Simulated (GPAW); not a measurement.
# SnI2 (1T monolayer): G0W0 on several meshes in GPAW

Wanted: mesh dependence and cost of G0W0 for SnI2 (1T monolayer).

Program: GPAW 26.7.0. Level of theory: LDA and many-body steps on it, plane waves. Results are calculated unless marked as measured.

**1. Starting point**

The cell holds 3 atoms: 1 Sn and 2 I. Cell: a = 4.389 Å, b = 4.389 Å, c = 14.400 Å, α = 90.0°, β = 90.0°, γ = 120.0°. Vacuum lies along c.

Coordinates:

```cif
data_structure
_symmetry_space_group_name_H-M 'P 1'
_symmetry_Int_Tables_number 1
_cell_length_a 4.3894
_cell_length_b 4.3894
_cell_length_c 14.4000
_cell_angle_alpha 90.000
_cell_angle_beta 90.000
_cell_angle_gamma 120.000
_cell_volume 240.27
loop_
_atom_site_label
_atom_site_type_symbol
_atom_site_fract_x
_atom_site_fract_y
_atom_site_fract_z
_atom_site_occupancy
Sn1 Sn 0.00000 0.00000 0.50000 1
I2 I 0.33333 0.66667 0.62732 1
I3 I 0.66667 0.33333 0.37268 1
```

The structure was relaxed with LDA. The runs that relaxed it are not among those shown. Spin-orbit coupling is left out unless a step names it.

**2. Empty states on the mesh, 9×9×1 mesh, 555 bands**

This step: GPAW 26.7.0; DFT, LDA, plane waves, PAW.

The sums over transitions need many empty states on a uniform mesh; this step solves for them.

run.py

```python
import json
import numpy as np
from gpaw.mpi import world
from gpaw import GPAW

calc = GPAW('gs.gpw').fixed_density(kpts={'size': (9, 9, 1), 'gamma': True},
    parallel={'domain': 1, 'band': 1},
    txt='nscf.txt')
calc.diagonalize_full_hamiltonian(nbands=555)
calc.write('full.gpw', mode='all')
res = {}
kpts = calc.get_ibz_k_points()
res['kpts'] = kpts
res['eigenvalues'] = [calc.get_eigenvalues(kpt=k) for k in range(len(kpts))]
res['n_electrons'] = calc.get_number_of_electrons()

if world.rank == 0:
    with open('result.json', 'w') as f:
        json.dump(res, f, default=lambda x: x.tolist())
```

Launch:

```
> mpirun -n 12 gpaw python run.py
```

Numbers of over 12 decimals in the logs are rounded to 6 here.

Log:

```text
Diagonalizing LCAO Hamiltonian
Converting LCAO to pw mode
convergence criteria:
- Maximum integral of absolute [eigenst]ate change: 4e-08 eV^2 / valence electron
maximum number of iterations: 100

SCF iterations
|iter     |     time |      energy | eigst |  dens |
|iter:   1|  |             | +1.04 |       |
|iter:   2|  |             | -0.46 |       |
|iter:   3|  |             | -1.74 |       |
[...]
|iter:   7|  |             | -5.97 |       |
|iter:   8|  |             | -6.98 |       |
|iter:   9|  |             | -7.73c|       |
SCF steps: 9
  __  _  _
 | _ |_)|_||  |
 |__||  | ||/\| - 26.7.0

Input parameters:
  mode=PW(ecut=450.000000),
  convergence={'density': 1e-06, 'bands': -3},
  gpts=array([24, 24, 72]),
  kpts=MonkhorstPack(size=(9, 9, 1), gamma=True),
  maxiter=100,
  nbands=21,
  occupations=Occupations(name='fermi-dirac', width=0.001, fixmagmom=False),
  parallel={'domain': 1, 'band': 1},
  xc=XC(name='LDA')
Matrix size: 5203x5203
# Writing to full.gpw (mode='all')
  [... matrices ...]

timing:  # [seconds]
  Total: 161.114  # ━━━━━━━━━━━━━━━━━━━━━━━━━━━━━━━━━━━━━━━━━━━━━━━━━━━━━━━━━
```

The job ended after 2.8 min (12 MPI ranks of Arm Neoverse V2, shared host; peak memory 22 GiB; 29 min of CPU time).

Numbers from this step:

```yaml
gap: 1.868 eV
k_of_the_valence_top: 0.2222, -0.1111, 0
k_of_the_conduction_bottom: 0, 0, 0
least_direct_gap: 2.321 eV
k_points_computed: 12
lowest_point_of_the_top_converged_band_above_the_valence_top: 97.7750 eV
```

On this mesh the gap is 1.868 eV.

**3. 9×9×1**

Now the one-shot GW correction: screening in the RPA, then the self-energy of the levels asked for.

This step: G0W0 on LDA, plane waves, PAW.

run.py

```python
import json
import numpy as np
from gpaw.mpi import world
from gpaw.response.g0w0 import G0W0

gw = G0W0('full.gpw',
    filename='gw',
    kpts=[0, 2],
    bands=(12, 16),
    ecut=60,
    nbands=253,
    truncation='2D',
    integrate_gamma='sphere',
    q0_correction=True,
    frequencies={'type': 'nonlinear', 'domega0': 0.15, 'omega2': 15.0},
    eta=0.1,
    nblocksmax=True)
gw.calculate()
res = {mode: {k: v for k, v in r.items() if k != 'sigma_eskwn'}
       for mode, r in gw.all_results.items()}

if world.rank == 0:
    with open('result.json', 'w') as f:
        json.dump(res, f, default=lambda x: x.tolist())
```

Launch:

```
> mpirun -n 16 gpaw python run.py
```

Log:

```text
Using integrator: PointIntegrator
NonLinearFrequencyDescriptor(from 0.000 to 79.704 eV, 167 points)
Nonperiodic BCs:  [False False  True]
Using integrator: PointIntegrator
NonLinearFrequencyDescriptor(from 0.000 to 79.704 eV, 167 points)
Nonperiodic BCs:  [False False  True]
Applying analytical 2D correction to W:
    Evaluating Gamma point contribution to W on a 15x15x1 grid
  ___  _ _ _
 |   || | | |
 | | || | | |
 |__ ||_____|
 |___|

BZ k-points: Symmetries present (total): 12

  [... matrices ...]
81 k-points: 9 x 9 x 1 Monkhorst-Pack grid
12 k-points in the irreducible part of the Brillouin zone
       k-points in crystal coordinates                weights
   0:     0.00000000    0.00000000    0.00000000          1/81
   1:     0.11111111    0.00000000    0.00000000          6/81
   2:     0.22222222   -0.11111111    0.00000000          6/81
   3:     0.22222222    0.00000000    0.00000000          6/81
   4:     0.33333333   -0.11111111    0.00000000         12/81
   5:     0.33333333    0.00000000    0.00000000          6/81
   6:     0.33333333    0.33333333    0.00000000          2/81
   7:     0.44444444   -0.22222222    0.00000000          6/81
   8:     0.44444444   -0.11111111    0.00000000         12/81
   9:     0.44444444    0.00000000    0.00000000          6/81
          ...
  11:     0.44444444    0.44444444    0.00000000          6/81

Distributing spins, k-points and bands (1 x 2 x 4) over 1 process
Number of blocks: 16

Quasi particle states:
k-points (IBZ indices): [0, 2]
Band range: (12, 16)
  [... matrices ...]
Computational parameters:
Plane wave cut-off: 60 eV
Number of bands: 253
Coulomb cutoff: 2D
Broadening: 0.1 eV

fxc modes: GW
Kernel: RPA
Using full-frequency real axis integration
Summing all q:

Calculating screened Coulomb potential
2D Coulomb truncation
NonLinearFrequencyDescriptor(from 0.000 to 79.704 eV, 167 points)
Removing empty qpoint cache files...

Calculating chi0 body with:
    Ground state adapter containing:
    Number of spins: 1
    Number of kpoints: 81
    Number of irreducible kpoints: 12
    Number of completely occupied states: 14
    Number of partially occupied states: 14
    Occupied states memory: 8.859375 M / cpu

    Linear response parametrization:
    q_c: [0.0, 0.0, 0.0]
    Number of frequency points: 167
    Planewave cutoff: 60.0
    Number of bands: 253
    Number of planewaves: 265
    Broadening (eta): 0.1
    comm.size: 16
    kncomm.size: 1
    blockcomm.size: 16

    Memory estimate of potentially large arrays:
        chi0_wGG: 11.184287 M / cpu
Integrating chi0 body.

Symmetries of q_c:
    Direct symmetries (Uq -> q): 12
    Indirect symmetries (TUq -> q): 0
In total 12 allowed symmetries.

  [... matrices ...]
12 groups of equivalent kpoints. 85.185185% reduction.

Integral kind: spectral function
Integrating chi0 head and wings.

Symmetries of q_c:
    Direct symmetries (Uq -> q): 12
    Indirect symmetries (TUq -> q): 0
In total 12 allowed symmetries.

  [... matrices ...]
12 groups of equivalent kpoints. 85.185185% reduction.

Integral kind: spectral function wings

Calculating chi0 body with:
    Ground state adapter containing:
    Number of spins: 1
    Number of kpoints: 81
    Number of irreducible kpoints: 12
    Number of completely occupied states: 14
    Number of partially occupied states: 14
    Occupied states memory: 8.859375 M / cpu

[... the further q-points ...]

Results:
f:      Occupation numbers
eps:     KS-eigenvalues [eV]
vxc:     KS vxc [eV]
exx:     Exact exchange [eV]
sigma:   Self-energies [eV]
dsigma:  Self-energy derivatives
Z:       Renormalization factors
qp:      QP-energies [eV]

k-point 0 (0): (0.000, 0.000, 0.000)                GW
band       f     eps     vxc     exx   sigma  dsigma       Z      qp
                                                                   GW
  12   1.000  -2.735 -15.016 -17.420   1.770  -0.353   0.739  -3.204
  13   1.000  -2.015 -14.618 -15.853   0.890  -0.323   0.756  -2.276
  14   0.000   0.306 -11.540  -7.501  -2.771  -0.277   0.783   1.298
  15   0.000   1.269 -12.690  -8.461  -2.868  -0.308   0.764   2.310

k-point 1 (2): (0.222, -0.111, 0.000)                GW
band       f     eps     vxc     exx   sigma  dsigma       Z      qp
                                                                   GW
  12   1.000  -2.938 -14.599 -17.083   1.808  -0.365   0.733  -3.433
  13   1.000  -1.563 -15.512 -16.759   0.955  -0.315   0.760  -1.785
  14   0.000   1.101 -12.490  -8.296  -2.836  -0.300   0.769   2.145
  15   0.000   1.274 -12.218  -8.119  -2.772  -0.298   0.770   2.296
```

Elapsed: 4.7 min, on 16 MPI ranks; peak memory 7.3 GiB.

This step gave:

```yaml
g0w0_gap_on_the_points_computed: 3.083 eV
least_direct_g0w0_gap_on_the_computed_points: 3.574 eV
z_at_the_valence_top: 0.7602
z_at_the_conduction_bottom: 0.7828
starting_gap_on_the_mesh: 1.868 eV
k_of_the_valence_top: 0.2222, -0.1111, 0
k_of_the_conduction_bottom: 0, 0, 0
```

The gap on the mesh goes from 1.87 eV to 3.08 eV, a correction of +1.21 eV.

**4. Empty states on the mesh, 6×6×1 mesh, 263 bands**

This step: DFT, LDA, plane waves, PAW.

run.py

```python
import json
import numpy as np
from gpaw.mpi import world
from gpaw import GPAW

calc = GPAW('gs.gpw').fixed_density(kpts={'size': (6, 6, 1), 'gamma': True},
    nbands=306,
    convergence={'bands': 263},
    txt='nscf.txt')
calc.write('full.gpw', mode='all')
res = {}
kpts = calc.get_ibz_k_points()
res['kpts'] = kpts
res['eigenvalues'] = [calc.get_eigenvalues(kpt=k) for k in range(len(kpts))]
res['n_electrons'] = calc.get_number_of_electrons()

if world.rank == 0:
    with open('result.json', 'w') as f:
        json.dump(res, f, default=lambda x: x.tolist())
```

Launch:

```
> mpirun -n 16 gpaw python run.py
```

Log:

```text
Diagonalizing LCAO Hamiltonian
Converting LCAO to pw mode
convergence criteria:
- Maximum integral of absolute [eigenst]ate change: 4e-08 eV^2 / valence electron
maximum number of iterations: 100

SCF iterations
|iter     |     time |      energy | eigst |  dens |
|iter:   1|  |             | +4.42 |       |
|iter:   2|  |             | +3.23 |       |
|iter:   3|  |             | +2.13 |       |
[...]
|iter:  17|  |             | -7.03 |       |
|iter:  18|  |             | -7.34 |       |
|iter:  19|  |             | -7.47c|       |
SCF steps: 19
  __  _  _
 | _ |_)|_||  |
 |__||  | ||/\| - 26.7.0

Input parameters:
  mode=PW(ecut=450.000000),
  convergence={'bands': 263},
  gpts=array([24, 24, 72]),
  kpts=MonkhorstPack(size=(6, 6, 1), gamma=True),
  maxiter=100,
  nbands=306,
  occupations=Occupations(name='fermi-dirac', width=0.001, fixmagmom=False),
  parallel={},
  xc=XC(name='LDA')
# Writing to full.gpw (mode='all')
  [... matrices ...]

timing:  # [seconds]
  Total: 0.134  # ━━━━━━━━━━━━━━━━━━━━━━━━━━━━━━━━━━━━━━━━━━━━━━━━━━━━━━━━━━━
```

The job ended after 52 s (16 MPI ranks; peak memory 3 GiB).

This step gave:

| Quantity | Value |
| --- | --- |
| gap | 1.904 eV |
| k of the valence top | 0.1667, 0, 0 |
| k of the conduction bottom | 0, 0, 0 |
| least direct gap | 2.321 eV |
| k points computed | 7 |
| lowest point of the top converged band, above the valence top | 58.9383 eV |

On this mesh the gap is 1.904 eV.

**5. 6×6×1**

This step: G0W0 on LDA, plane waves, PAW.

run.py

```python
import json
import numpy as np
from gpaw.mpi import world
from gpaw.response.g0w0 import G0W0

gw = G0W0('full.gpw',
    filename='gw',
    kpts=[0, 1],
    bands=(12, 16),
    ecut=60,
    nbands=253,
    truncation='2D',
    integrate_gamma='sphere',
    q0_correction=True,
    frequencies={'type': 'nonlinear', 'domega0': 0.15, 'omega2': 15.0},
    eta=0.1,
    nblocksmax=True)
gw.calculate()
res = {mode: {k: v for k, v in r.items() if k != 'sigma_eskwn'}
       for mode, r in gw.all_results.items()}

if world.rank == 0:
    with open('result.json', 'w') as f:
        json.dump(res, f, default=lambda x: x.tolist())
```

Launch:

```
> mpirun -n 16 gpaw python run.py
```

Log:

```text
Using integrator: PointIntegrator
NonLinearFrequencyDescriptor(from 0.000 to 79.704 eV, 167 points)
Nonperiodic BCs:  [False False  True]
Using integrator: PointIntegrator
NonLinearFrequencyDescriptor(from 0.000 to 79.704 eV, 167 points)
Nonperiodic BCs:  [False False  True]
Applying analytical 2D correction to W:
    Evaluating Gamma point contribution to W on a 21x21x1 grid
  ___  _ _ _
 |   || | | |
 | | || | | |
 |__ ||_____|
 |___|

BZ k-points: Symmetries present (total): 12

  [... matrices ...]
36 k-points: 6 x 6 x 1 Monkhorst-Pack grid + [1/12,1/12,0.000000]
7 k-points in the irreducible part of the Brillouin zone
       k-points in crystal coordinates                weights
   0:     0.00000000    0.00000000    0.00000000          1/36
   1:     0.16666667    0.00000000    0.00000000          6/36
   2:     0.33333333   -0.16666667    0.00000000          6/36
   3:     0.33333333    0.00000000    0.00000000          6/36
   4:     0.33333333    0.33333333    0.00000000          2/36
   5:     0.50000000    0.33333333    0.00000000         12/36
   6:     0.50000000    0.50000000    0.00000000          3/36

Distributing spins, k-points and bands (1 x 2 x 4) over 1 process
Number of blocks: 16

Quasi particle states:
k-points (IBZ indices): [0, 1]
Band range: (12, 16)
  [... matrices ...]
Computational parameters:
Plane wave cut-off: 60 eV
Number of bands: 253
Coulomb cutoff: 2D
Broadening: 0.1 eV

fxc modes: GW
Kernel: RPA
Using full-frequency real axis integration
Summing all q:

Calculating screened Coulomb potential
2D Coulomb truncation
NonLinearFrequencyDescriptor(from 0.000 to 79.704 eV, 167 points)
Removing empty qpoint cache files...

Calculating chi0 body with:
    Ground state adapter containing:
    Number of spins: 1
    Number of kpoints: 36
[...]
q_c: [1.3877787807814457e-17, 1.3877787807814457e-17, 0.0]
    Number of frequency points: 167
    Planewave cutoff: 60.0
    Number of bands: 253
    Number of planewaves: 265
    Broadening (eta): 0.1
    comm.size: 16
    kncomm.size: 1
    blockcomm.size: 16

    Memory estimate of potentially large arrays:
        chi0_wGG: 11.184287 M / cpu
Integrating chi0 body.

Symmetries of q_c:
    Direct symmetries (Uq -> q): 12
    Indirect symmetries (TUq -> q): 0
In total 12 allowed symmetries.

  [... matrices ...]
7 groups of equivalent kpoints. 80.555556% reduction.

Integral kind: spectral function
Integrating chi0 head and wings.

Symmetries of q_c:
    Direct symmetries (Uq -> q): 12
    Indirect symmetries (TUq -> q): 0
In total 12 allowed symmetries.

  [... matrices ...]
7 groups of equivalent kpoints. 80.555556% reduction.

Integral kind: spectral function wings

Calculating chi0 body with:
    Ground state adapter containing:
    Number of spins: 1
    Number of kpoints: 36
    Number of irreducible kpoints: 7
    Number of completely occupied states: 14
    Number of partially occupied states: 14
[... the further q-points ...]

Results:
f:      Occupation numbers
eps:     KS-eigenvalues [eV]
vxc:     KS vxc [eV]
exx:     Exact exchange [eV]
sigma:   Self-energies [eV]
dsigma:  Self-energy derivatives
Z:       Renormalization factors
qp:      QP-energies [eV]

k-point 0 (0): (0.000, 0.000, 0.000)                GW
band       f     eps     vxc     exx   sigma  dsigma       Z      qp
                                                                   GW
  12   1.000  -2.735 -15.016 -17.432   1.776  -0.355   0.738  -3.208
  13   1.000  -2.015 -14.618 -15.840   0.877  -0.318   0.759  -2.277
  14   0.000   0.306 -11.540  -7.481  -2.784  -0.283   0.780   1.299
[...]
k-point 1 (1): (0.167, 0.000, 0.000)                GW
band       f     eps     vxc     exx   sigma  dsigma       Z      qp
                                                                   GW
[...]
14   0.000   0.831 -11.883  -7.790  -2.791  -0.292   0.774   1.838
  15   0.000   1.486 -12.884  -8.642  -2.833  -0.309   0.764   2.563
```

Wall time 64 s (16 MPI ranks); peak memory 6 GiB.

Numbers from this step:

```yaml
g0w0_gap_on_the_points_computed: 3.129 eV
least_direct_g0w0_gap_on_the_computed_points: 3.576 eV
z_at_the_valence_top: 0.7620
z_at_the_conduction_bottom: 0.7796
starting_gap_on_the_mesh: 1.904 eV
k_of_the_valence_top: 0.1667, 0, 0
k_of_the_conduction_bottom: 0, 0, 0
```

Against G0W0 in GPAW (9×9×1 mesh, 253 bands, screening to 60 eV, full frequency, Hilbert transform), the gap moves by +0.045 eV.

**6. The runs together**

Times are wall times on 16 MPI ranks of Arm Neoverse V2, shared host, good to a factor of about two.

```
  run   mesh  bands  screening cutoff (eV)  DFT gap (eV)  gap on the mesh (eV)  direct (eV)     time
9×9×1  9×9×1    253                     60         1.868                 3.083        3.574  4.7 min
6×6×1  6×6×1    253                     60         1.904                 3.129        3.576     64 s
```

**7. Results**

| Property | Result |
| --- | --- |
| 9×9×1 | 3.083 eV |
| 6×6×1 | 3.129 eV |
| known limits | not at the basis limit; no spin-orbit coupling |

6×6×1: +0.045 eV against 9×9×1, +0.035 eV of it in the start. Bands and cutoff are finite, so the gap is not at the basis limit. The miss can reach some tenths of an eV and take either sign; the mesh is an error of its own. These stock PAW sets were not made for GW; the filled d or f shell of I lies in the frozen core, which bears on start and correction. In the G0W0 runs levels were corrected at 2 k points alone, so a gap called «on the mesh» is the least over those, and an edge elsewhere would be missed. The many-body steps are scalar-relativistic: spin-orbit coupling is not in them.

[Paths, hosts, dates, memory and timing lines, banners, echoed tables and standing remarks are left out of the program output.]

[Logs are printed without paths, hosts, clocks, repeated set-up lines and the standing remarks that a program may print on its own settings, such as how far it seeks lower states.]

[Runs of the session that timed out or met a known fault of the program may be left out.]

[Hosts, paths, dates, database ids (printed as entryN), source tags and the programs' standing remarks are cut or masked in the printed files.]
